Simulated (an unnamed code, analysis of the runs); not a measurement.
# Scatterers in a linear C chain, part 2 of 3

Which defect blocks the current most, and in which spin?

unnamed code; DFT PBE, plane waves, PAW; relaxation of a chain's period (the session's first sound run).

So far, transmission at the energy nearest the Fermi level, one spin: step 4 (the open system, 16 atoms, defect one atom moved sideways …) 0.989.

## Step 7: Transmission, 16 atoms, defect one C replaced by Ag

This step: DFT PBE, plane waves, PAW; transmission of a junction in a chain (unnamed code).

The transmission is computed for this geometry in the same way.

File input.yaml:

```yaml
crystal:
  lattice:
    - [7.5, 0.0, 0.0]
    - [0.0, 7.5, 0.0]
    - [0.0, 0.0, 21.7622488094]
  atoms:
    - { symbol: C, position: [0.5, 0.5, 0.0] }
    - { symbol: C, position: [0.5, 0.5, 0.058933043] }
    - { symbol: C, position: [0.5, 0.5, 0.117866087] }
    - { symbol: C, position: [0.5, 0.5, 0.17679913] }
    - { symbol: C, position: [0.5, 0.5, 0.2357975332] }
    - { symbol: C, position: [0.5, 0.5, 0.2934278401] }
    - { symbol: C, position: [0.5, 0.5, 0.3532116302] }
    - { symbol: C, position: [0.5, 0.5, 0.4106375438] }
    - { symbol: Ag, position: [0.5, 0.5, 0.5] }
    - { symbol: C, position: [0.5, 0.5, 0.5893624562] }
    - { symbol: C, position: [0.5, 0.5, 0.6467883698] }
    - { symbol: C, position: [0.5, 0.5, 0.7065721599] }
    - { symbol: C, position: [0.5, 0.5, 0.7642024668] }
    - { symbol: C, position: [0.5, 0.5, 0.82320087] }
    - { symbol: C, position: [0.5, 0.5, 0.882133913] }
    - { symbol: C, position: [0.5, 0.5, 0.941066957] }
kpoints:
  mp_grid: { grid: [1, 1, 6] }
scf:
  occupations: { method: fermi_dirac, width: 0.05 }
hamiltonian:
  xc: pbe
output:
  transmission:
    e_range: [-2, 2]
    de: 0.035
    kmesh: [1, 1]
    reduced_basis: true
    leads: [[15, 0]]
  dos: { projected: true, e_range: [-4, 3] }
  write_potential: true
  write_density: true
  volumetric_format: npy
```

On the command line:

```bash
dft run input.yaml --threads 4 --pin off --max-ram 8192MiB --backend cpu --events-out ev --progress --plain --runs-dir out
```

Elapsed: 13 s, on 4 threads of Intel Xeon Platinum 8488C (Sapphire Rapids), shared host; peak memory 1.9 GiB; 48 s of CPU time.

Numbers from this step:

- energy at zero smearing: -11336.8667 eV
- transmission at the energy nearest the Fermi level, one spin: 0.2670
- step of the lead's Hamiltonian: 28 meV
- conductance of the junction: 0.2665 G₀

Transmission, one spin against energy, zero at the Fermi level:

| energy (eV) | transmission, one spin |
| --- | --- |
| -2.00 | 0.469 |
| -1.90 | 0.460 |
| -1.79 | 0.452 |
| -1.69 | 0.445 |
| -1.58 | 0.438 |
| -1.48 | 0.432 |
| -1.37 | 0.427 |
| -1.23 | 0.418 |
| -1.12 | 0.410 |
| -1.02 | 0.401 |
| -0.92 | 0.391 |
| -0.81 | 0.379 |
| -0.70 | 0.366 |
| -0.60 | 0.352 |
| -0.49 | 0.337 |
| -0.39 | 0.321 |
| -0.28 | 0.306 |
| -0.18 | 0.291 |
| -0.07 | 0.276 |
| -0.01 | 0.267 |
| 0.07 | 0.258 |
| 0.17 | 0.247 |
| 0.28 | 0.236 |
| 0.38 | 0.227 |
| 0.48 | 0.219 |
| 0.59 | 0.213 |
| 0.69 | 0.208 |
| 0.80 | 0.204 |
| 0.91 | 0.202 |
| 1.01 | 0.201 |
| 1.11 | 0.202 |
| 1.22 | 0.204 |
| 1.36 | 0.208 |
| 1.47 | 0.213 |
| 1.57 | 0.219 |
| 1.68 | 0.227 |
| 1.78 | 0.236 |
| 1.89 | 0.246 |
| 1.99 | 0.258 |

The open channels of the lead, one spin stays at 2 for energy from -2 to 1.99 eV.

Projected DOS an atom over height of the atomic layer and energy from the Fermi level. Layers: C C C C C C C C Ag C C C C C C C (hydrogen named only where alone); broadened by a Gaussian of 0.15 eV, since few k-points sample the long cell.

Ten even steps from '_' (0.0 states/eV) to '@' (9.9 states/eV), each cell a mean:
```
________________________________
________________________________
________________________________
________________________________
________________________________
________________________________
________________________________
________________________________
________________________________
________________________________
________________________________
________________--______________
________________::______________
________________________________
________________________________
________________________________
________________________________
________________--______________
________________@@______________
______________..--..____________
______________::..::____________
________________..______________
```
Columns: height of the atomic layer (Å) from 0 to 20.5 (not evenly spaced); rows upwards: energy from the Fermi level (eV) from -3.98 to 1.47.

The conductance is 0.267 G₀, with 2 channels a spin open in the lead. The lead's Hamiltonian steps by 28.0 meV, which the program calls too much for a lead. The largest term of the program's error estimate is 8 %.

## Step 8: Conductance and thermopower from T(E), 16 atoms

This step: Landauer integrals over the computed T(E), interpolated linearly between its energies (analysis of the runs above).

Numbers from this step:

| Property | Result |
| --- | --- |
| conductance at 300 K, interpolated from T(E) | 0.2665 G₀ |
| thermopower at 300 K | 3.464 μV/K |
| Lorenz number over L0 | 1.000 |

T(E) held rigid; rough near sharp steps of T(E). Table of conductance at 300 K by shift of the leads' level:

shift of the leads' level (eV), conductance at 300 K (G₀) and a bar from the least value:
```
    -1.65      0.442 ##############################
    -1.55      0.437 #############################
    -1.40      0.428 ############################
    -1.30      0.422 ###########################
    -1.20      0.416 ###########################
    -1.10      0.408 ##########################
    -0.95      0.395 ########################
    -0.85      0.384 #######################
    -0.75      0.372 #####################
    -0.65      0.359 ####################
    -0.50      0.337 #################
    -0.40      0.323 ###############
    -0.30      0.308 #############
    -0.15      0.286 ###########
    -0.05      0.273 #########
     0.05      0.260 #######
     0.15      0.249 ######
     0.30      0.234 ####
     0.40      0.225 ###
     0.50      0.218 ##
     0.65      0.210 #
     0.75      0.206 #
     0.85      0.203 
     0.95      0.202 
     1.10      0.202 
     1.20      0.203 
     1.30      0.206 #
     1.40      0.210 #
     1.55      0.218 ##
     1.65      0.225 ###
```

T(E) held rigid; rough near sharp steps of T(E). The thermopower at 300 K by shift of the leads' level:

shift of the leads' level (eV), thermopower at 300 K (μV/K) and a bar from the least value:
```
     -1.6       0.97 #################
     -1.4       0.98 #################
     -1.2       1.24 ##################
     -1.0       1.72 #####################
     -0.8       2.33 ########################
     -0.6       2.92 ###########################
     -0.4       3.35 #############################
     -0.2       3.55 ##############################
      0.0       3.46 ##############################
      0.2       3.11 ############################
      0.4       2.54 #########################
      0.6       1.80 #####################
      0.8       0.97 #################
      1.0       0.10 ############
      1.2      -0.76 ########
      1.4      -1.58 ####
      1.6      -2.31
```

The two levels move by half the bias each and T(E) is held rigid. The current from the zero-bias T(E) by bias:

| bias (V) | current from the zero-bias T(E) (μA) |
| --- | --- |
| 0.000 | 0 |
| 0.100 | 2.07 |
| 0.200 | 4.13 |
| 0.300 | 6.20 |
| 0.400 | 8.28 |
| 0.500 | 10.4 |
| 0.600 | 12.5 |
| 0.700 | 14.6 |
| 0.800 | 16.7 |
| 0.900 | 18.8 |
| 1.000 | 21.0 |
| 1.100 | 23.1 |
| 1.200 | 25.3 |
| 1.300 | 27.5 |
| 1.400 | 29.7 |
| 1.500 | 31.9 |
| 1.600 | 34.2 |
| 1.700 | 36.4 |
| 1.800 | 38.7 |
| 1.900 | 41.0 |
| 2.000 | 43.3 |

The thermopower is 3.46 μV/K. The Lorenz ratio is 1.00, where the Wiedemann-Franz law gives 1. Moving the level by up to 0.1 eV either way gives 3.3 to 3.5 μV/K.

## Step 9: Relaxing the junction, 17 atoms, spin collinear, defect O placed at the side, bridge site

This step: DFT PBE, plane waves, PAW; relaxation of a junction in a chain, ends held (unnamed code).

System of this step: linear C chain, O placed at the side, bridge site. The cell holds 17 atoms: 16 C and 1 O. Cell: a = 7.500 Å, b = 7.500 Å, c = 20.520 Å, α = 90.0°, β = 90.0°, γ = 90.0°. Regions: held atoms, 7 atoms (7 C); free atoms, 10 atoms (9 C and 1 O). Vacuum lies along a and b. The structure's axis is c.

10 atoms at the defect are free to relax, while 7 stay where the perfect chain has them, so that the ends still repeat as a lead.

File input.yaml:

```yaml
crystal:
  lattice:
    - [7.5, 0.0, 0.0]
    - [0.0, 7.5, 0.0]
    - [0.0, 0.0, 20.5202488094]
  atoms:
    - { symbol: C, position: [0.5, 0.5, 0.0] }
    - { symbol: C, position: [0.5, 0.5, 0.0625] }
    - { symbol: C, position: [0.5, 0.5, 0.125] }
    - { symbol: C, position: [0.5, 0.5, 0.1875] }
    - { symbol: C, position: [0.5, 0.5, 0.25] }
    - { symbol: C, position: [0.5, 0.5, 0.3125] }
    - { symbol: C, position: [0.5, 0.5, 0.375] }
    - { symbol: C, position: [0.5, 0.5, 0.4375] }
    - { symbol: C, position: [0.5, 0.5, 0.5] }
    - { symbol: C, position: [0.5, 0.5, 0.5625] }
    - { symbol: C, position: [0.5, 0.5, 0.625] }
    - { symbol: C, position: [0.5, 0.5, 0.6875] }
    - { symbol: C, position: [0.5, 0.5, 0.75] }
    - { symbol: C, position: [0.5, 0.5, 0.8125] }
    - { symbol: C, position: [0.5, 0.5, 0.875] }
    - { symbol: C, position: [0.5, 0.5, 0.9375] }
    - { symbol: O, position: [0.5, 0.657630483, 0.534444027], spin: 0.3 }
magnetization:
  spin_polarized: true
kpoints:
  mp_grid: { grid: [1, 1, 3] }
scf:
  occupations: { method: fermi_dirac, width: 0.05 }
hamiltonian:
  xc: pbe
relax:
  constraints: [{ sites: [0, 1, 2, 3, 13, 14, 15] }]
  f_tol: 0.03
  max_steps: 40
```

Run time: 59 s. Hardware: 4 threads; peak memory 1.6 GiB.

Relaxation path:

| step | energy less that of the first step (eV) | largest force component (eV/Å) |
| --- | --- | --- |
| 1 | 0.0000 | 6.1068 |
| 2 | -0.8268 | 2.7560 |
| 3 | -1.1955 | 1.0274 |
| 4 | -1.3355 | 0.8718 |
| 5 | -1.3834 | 0.3243 |
| 6 | -1.3944 | 0.1210 |
| 7 | -1.3968 | 0.0143 |
| 8 | -1.3968 | 0.0142 |
| 9 | -1.3977 | 0.0151 |

The run keeps the 2 symmetry operations that it works with, so distortions that break them were not tested.

The atoms that moved most (Å):

| atom | dx | dy | dz | length |
| --- | --- | --- | --- | --- |
| O17 | 0.000 | 0.917 | -0.047 | 0.918 |
| C9 | 0.000 | 0.837 | -0.044 | 0.838 |
| C10 | 0.000 | 0.822 | 0.058 | 0.824 |
| C8 | 0.000 | 0.474 | -0.022 | 0.475 |
| C11 | 0.000 | 0.436 | 0.030 | 0.437 |
| C7 | 0.000 | 0.291 | 0.000 | 0.291 |
| C12 | 0.000 | 0.235 | 0.005 | 0.236 |
| C6 | 0.000 | 0.134 | -0.001 | 0.134 |

Numbers from this step:

| Property | Result |
| --- | --- |
| energy at zero smearing | -4564.1043 eV |

The largest force component on a free atom ends at 0.015 eV/Å, under the limit of 0.03. O ends nearest to C at 1.45 Å and C at 1.45 Å. 3 atoms of the wire itself, hydrogen apart, moved by over 0.45 Å, up to 0.84 Å.

## Step 10: Transmission between the leads, 17 atoms, defect O placed at the side, bridge site

This step: DFT PBE, plane waves, PAW; transmission of a junction in a chain (unnamed code).

File input.yaml:

```yaml
crystal:
  lattice:
    - [7.5, 0.0, 0.0]
    - [0.0, 7.5, 0.0]
    - [0.0, 0.0, 20.5202488094]
  atoms:
    - { symbol: C, position: [0.5, 0.5, 0.0] }
    - { symbol: C, position: [0.5, 0.5, 0.0625] }
    - { symbol: C, position: [0.5, 0.5, 0.125] }
    - { symbol: C, position: [0.5, 0.5, 0.1875] }
    - { symbol: C, position: [0.5, 0.5065996646, 0.250266834] }
    - { symbol: C, position: [0.5, 0.5178048461, 0.3124697788] }
    - { symbol: C, position: [0.5, 0.538762584, 0.3749937819] }
    - { symbol: C, position: [0.5, 0.5632649307, 0.4364089646] }
    - { symbol: C, position: [0.5, 0.6115972822, 0.4978678676] }
    - { symbol: C, position: [0.5, 0.609540891, 0.5653409224] }
    - { symbol: C, position: [0.5, 0.5581601466, 0.6264501549] }
    - { symbol: C, position: [0.5, 0.5313965656, 0.6877602659] }
    - { symbol: C, position: [0.5, 0.509692409, 0.750225172] }
    - { symbol: C, position: [0.5, 0.5, 0.8125] }
    - { symbol: C, position: [0.5, 0.5, 0.875] }
    - { symbol: C, position: [0.5, 0.5, 0.9375] }
    - { symbol: O, position: [0.5, 0.7799260497, 0.5321776746] }
kpoints:
  mp_grid: { grid: [1, 1, 6] }
scf:
  occupations: { method: fermi_dirac, width: 0.05 }
hamiltonian:
  xc: pbe
output:
  transmission:
    e_range: [-2, 2]
    de: 0.035
    kmesh: [1, 1]
    reduced_basis: true
    leads: [[15, 0]]
  dos: { projected: true, e_range: [-4, 3] }
  write_potential: true
  write_density: true
  volumetric_format: npy
```

Elapsed: 16 s, on 4 threads; peak memory 1.4 GiB.

This step gave:

| Quantity | Value |
| --- | --- |
| energy at zero smearing | -4564.1139 eV |
| transmission at the energy nearest the Fermi level, one spin | 0.5900 |
| step of the lead's Hamiltonian | 1.4 meV |
| conductance of the junction | 0.5911 G₀ |

Transmission, one spin against energy, zero at the Fermi level:

energy (eV), transmission, one spin and a bar from the least value:
```
   -2.000      0.124 ##
   -1.790      0.095 
   -1.615      0.085 
   -1.405      0.095 
   -1.195      0.135 ##
   -0.985      0.203 #####
   -0.810      0.275 ########
   -0.600      0.369 ############
   -0.390      0.458 ################
   -0.215      0.523 ###################
   -0.005      0.590 ######################
    0.205      0.643 ########################
    0.415      0.685 ##########################
    0.590      0.712 ###########################
    0.800      0.736 ############################
    1.010      0.755 #############################
    1.185      0.766 #############################
    1.395      0.776 ##############################
    1.605      0.782 ##############################
    1.815      0.786 ##############################
```

The open channels of the lead, one spin stays at 2 for energy from -2 to 1.99 eV.

Projected DOS an atom over height of the atomic layer and energy from the Fermi level.  broadened by a Gaussian of 0.15 eV, since few k-points sample the long cell.

Values in states/eV, 12 rows by 16 columns, each cell a mean:
```
0.04 0.05 0.05 0.04 0.05 0.04 0.05 0.05 0.04 0.05 0.04 0.05 0.04 0.05 0.04 0.05
0.16 0.17 0.18 0.16 0.18 0.16 0.18 0.17 0.17 0.18 0.16 0.19 0.15 0.19 0.15 0.19
0.31 0.31 0.29 0.33 0.28 0.33 0.29 0.32 0.29 0.28 0.35 0.27 0.35 0.26 0.34 0.28
0.07 0.07 0.07 0.07 0.08 0.07 0.08 0.08 0.09 0.09 0.07 0.08 0.06 0.08 0.06 0.08
0.25 0.26 0.25 0.26 0.25 0.26 0.25 0.27 0.41 0.38 0.27 0.25 0.26 0.25 0.26 0.25
0.22 0.22 0.16 0.25 0.15 0.24 0.16 0.22 0.15 0.14 0.25 0.13 0.28 0.12 0.28 0.14
0.25 0.23 0.15 0.29 0.13 0.27 0.15 0.25 0.40 0.37 0.25 0.14 0.31 0.09 0.33 0.11
0.18 0.21 0.37 0.12 0.36 0.19 0.28 0.26 0.16 0.14 0.30 0.24 0.19 0.38 0.07 0.41
0.17 0.20 0.39 0.11 0.35 0.22 0.22 0.30 0.29 0.25 0.33 0.17 0.25 0.35 0.07 0.44
0.38 0.33 0.10 0.38 0.28 0.16 0.38 0.23 0.16 0.14 0.27 0.38 0.12 0.32 0.37 0.06
0.40 0.35 0.11 0.39 0.33 0.15 0.38 0.28 0.19 0.16 0.33 0.36 0.12 0.37 0.37 0.07
0.17 0.24 0.70 0.46 0.14 0.49 0.63 0.25 0.22 0.19 0.29 0.69 0.44 0.11 0.53 0.72
```
Columns: height of the atomic layer (Å) from 0 to 19.2 (not evenly spaced); rows upwards: energy from the Fermi level (eV) from -3.98 to 1.47.

The conductance is 0.591 G₀, with 2 channels a spin open in the lead. The lead's Hamiltonian steps by 1.4 meV, which the program lets pass, though it counts in the error estimate. The largest term of the program's error estimate is 5 %.

## Step 11: Landauer integrals, 17 atoms

This step: Landauer integrals over the computed T(E), interpolated linearly between its energies (analysis of the runs above).

This step gave:

```yaml
conductance_at_300_k_interpolated_from_t_e: 0.5910 G₀
thermopower_at_300_k: -3.506 μV/K
lorenz_number_over_l0: 0.9971
```

T(E) held rigid; rough near sharp steps of T(E). Table of conductance at 300 K by shift of the leads' level:

shift of the leads' level (eV), conductance at 300 K (G₀) and a bar from the least value:
```
    -1.65      0.086 
    -1.55      0.086 
    -1.40      0.096 
    -1.30      0.112 #
    -1.20      0.134 ##
    -1.10      0.163 ###
    -0.95      0.217 ######
    -0.85      0.258 #######
    -0.75      0.302 #########
    -0.65      0.346 ###########
    -0.50      0.412 ##############
    -0.40      0.453 ################
    -0.30      0.492 #################
    -0.15      0.545 ####################
    -0.05      0.577 #####################
     0.05      0.605 ######################
     0.15      0.630 #######################
     0.30      0.663 #########################
     0.40      0.682 ##########################
     0.50      0.698 ##########################
     0.65      0.719 ###########################
     0.75      0.731 ############################
     0.85      0.741 ############################
     0.95      0.750 #############################
     1.10      0.761 #############################
     1.20      0.767 #############################
     1.30      0.772 ##############################
     1.40      0.776 ##############################
     1.55      0.781 ##############################
     1.65      0.783 ##############################
```

T(E) held rigid; rough near sharp steps of T(E). Table of thermopower at 300 K by shift of the leads' level:

| shift of the leads' level (eV) | thermopower at 300 K (μV/K) |
| --- | --- |
| -1.65 | 2.77 |
| -1.55 | -2.08 |
| -1.45 | -7.08 |
| -1.40 | -9.26 |
| -1.30 | -12.5 |
| -1.20 | -14.1 |
| -1.10 | -14.3 |
| -1.05 | -14.1 |
| -0.95 | -13.2 |
| -0.85 | -12.0 |
| -0.75 | -10.7 |
| -0.65 | -9.38 |
| -0.60 | -8.74 |
| -0.50 | -7.57 |
| -0.40 | -6.51 |
| -0.30 | -5.59 |
| -0.20 | -4.78 |
| -0.15 | -4.43 |
| -0.05 | -3.79 |
| 0.05 | -3.24 |
| 0.15 | -2.78 |
| 0.20 | -2.57 |
| 0.30 | -2.21 |
| 0.40 | -1.89 |
| 0.50 | -1.62 |
| 0.60 | -1.39 |
| 0.65 | -1.29 |
| 0.75 | -1.10 |
| 0.85 | -0.935 |
| 0.95 | -0.794 |
| 1.05 | -0.671 |
| 1.10 | -0.615 |
| 1.20 | -0.515 |
| 1.30 | -0.428 |
| 1.40 | -0.353 |
| 1.45 | -0.319 |
| 1.55 | -0.259 |
| 1.65 | -0.207 |

The two levels move by half the bias each and T(E) is held rigid. Table of current from the zero-bias T(E) by bias:

| bias (V) | current from the zero-bias T(E) (μA) |
| --- | --- |
| 0.000 | 0 |
| 0.100 | 4.58 |
| 0.200 | 9.15 |
| 0.300 | 13.7 |
| 0.400 | 18.3 |
| 0.500 | 22.8 |
| 0.600 | 27.3 |
| 0.700 | 31.7 |
| 0.800 | 36.1 |
| 0.900 | 40.5 |
| 1.000 | 44.8 |
| 1.100 | 49.1 |
| 1.200 | 53.3 |
| 1.300 | 57.5 |
| 1.400 | 61.6 |
| 1.500 | 65.6 |
| 1.600 | 69.6 |
| 1.700 | 73.5 |
| 1.800 | 77.3 |
| 1.900 | 81.1 |
| 2.000 | 84.8 |

The thermopower is -3.51 μV/K. The Lorenz ratio is 1.00, where the Wiedemann-Franz law gives 1. Moving the level by up to 0.1 eV either way gives -4.1 to -3.0 μV/K.

(Part 2 of 3 ends here.)

[Logs are printed without paths, hosts, clocks, repeated set-up lines and the standing remarks that a program may print on its own settings, such as how far it seeks lower states.]

[Hosts, paths, dates, database ids (printed as entryN), source tags and the programs' standing remarks are cut or masked in the printed files.]
